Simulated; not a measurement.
## Random alloy of the bcc Mo-W line, x = 0.5 (54 atoms): a reference run and its variants

The cell holds 54 atoms: 27 Mo and 27 W. Cell: a = 9.518 Å, b = 9.518 Å, c = 9.518 Å, α = 90.0°, β = 90.0°, γ = 90.0°. It derives from Mo (bcc Mo-W) and W, repeated 3×3×3. Bcc Mo-W: 54 atoms, 27 of 54 Mo sites given to W at random, cell and internal coordinates interpolated linearly between the end members (Vegard's rule); not relaxed, displaced by a Gaussian of 0.02 Å. Lattice constants are starting values near those of PBE.

Geometry: as in the input.

Reference run: Kohn-Sham DFT, PBE, PAW (set soft_2), plane waves, cutoff 420 eV, k-mesh 2×2×2, fermi-dirac smearing of 0.1 eV.

| Quantity | Value |
| --- | --- |
| r.m.s. force component | 0.3157 eV/Å |
| pressure | 0.08313 GPa |
| spacing of highest filled and lowest empty level | 0.0287 eV |
| SCF cycles | 7 |
| time | 3.1 min on 4 threads of Arm Neoverse V1, shared host |

Q: Estimate how much each variant changes the results, and its time and memory.
- functional PBEsol
- support functions low
- cutoff 250 eV
- rPW86 exchange with PBE correlation+rVV10
- scf.mixing.preconditioner = "none" and total_charge = -1

Each row is set against the plane-wave reference (Kohn-Sham DFT, PBE, PAW (set soft_2), plane waves; r.m.s. force component 0.316 eV/Å). Energies are set beside the reference only for runs with its functional, potentials and electron count. The program adds a Pulay correction for the finite basis to its stress, so pressure follows the cutoff otherwise than in a code without one. Times are for 4 threads of Arm Neoverse V1, shared host. The reference's time includes the DOS, ELF and grids, which some other runs skip.

| run | Δ force, r.m.s. (meV/Å) | share of r.m.s. force (%) | Δ energy (meV/atom) | Δ pressure (GPa) | cycles | time | host memory (GiB) |
| --- | --- | --- | --- | --- | --- | --- | --- |
| reference | - | - | - | - | 7 | 3.1 min | 6.7 |
| functional PBEsol | 17.6 | 5.59 | - | -8.18 | 7 | 2.8 min | 6.7 |
| support functions low | 0.938 | 0.297 | -1.07 | 0.0285 | 9 | 2.4 min | 2.5 |
| cutoff 250 eV | 17.4 | 5.52 | 498 | 0.673 | 7 | 86 s | 3.8 |
| rPW86 exchange with PBE correlation+rVV10 | 35.0 | 11.1 | - | 5.68 | 7 | 2.8 min | 5.9 |
| scf.mixing.preconditioner = "none" and total_charge = -1 | 6.59 | 2.09 | - | - | 18 | 3.9 min | 6.7 |

Among the changes of functional, dispersion, potentials or spin set against this reference, rPW86 exchange with PBE correlation+rVV10 moves the forces most, by 35 meV/Å r.m.s. (11 %). Among numerical settings the force difference runs from 0.94 meV/Å (support functions low) to 17 meV/Å (cutoff 250 eV). Differences between support functions and plane waves include what basis error the plane-wave run still has. 

[Hosts, paths, dates, database ids (printed as entryN), source tags and the programs' standing remarks are cut or masked in the printed files.]
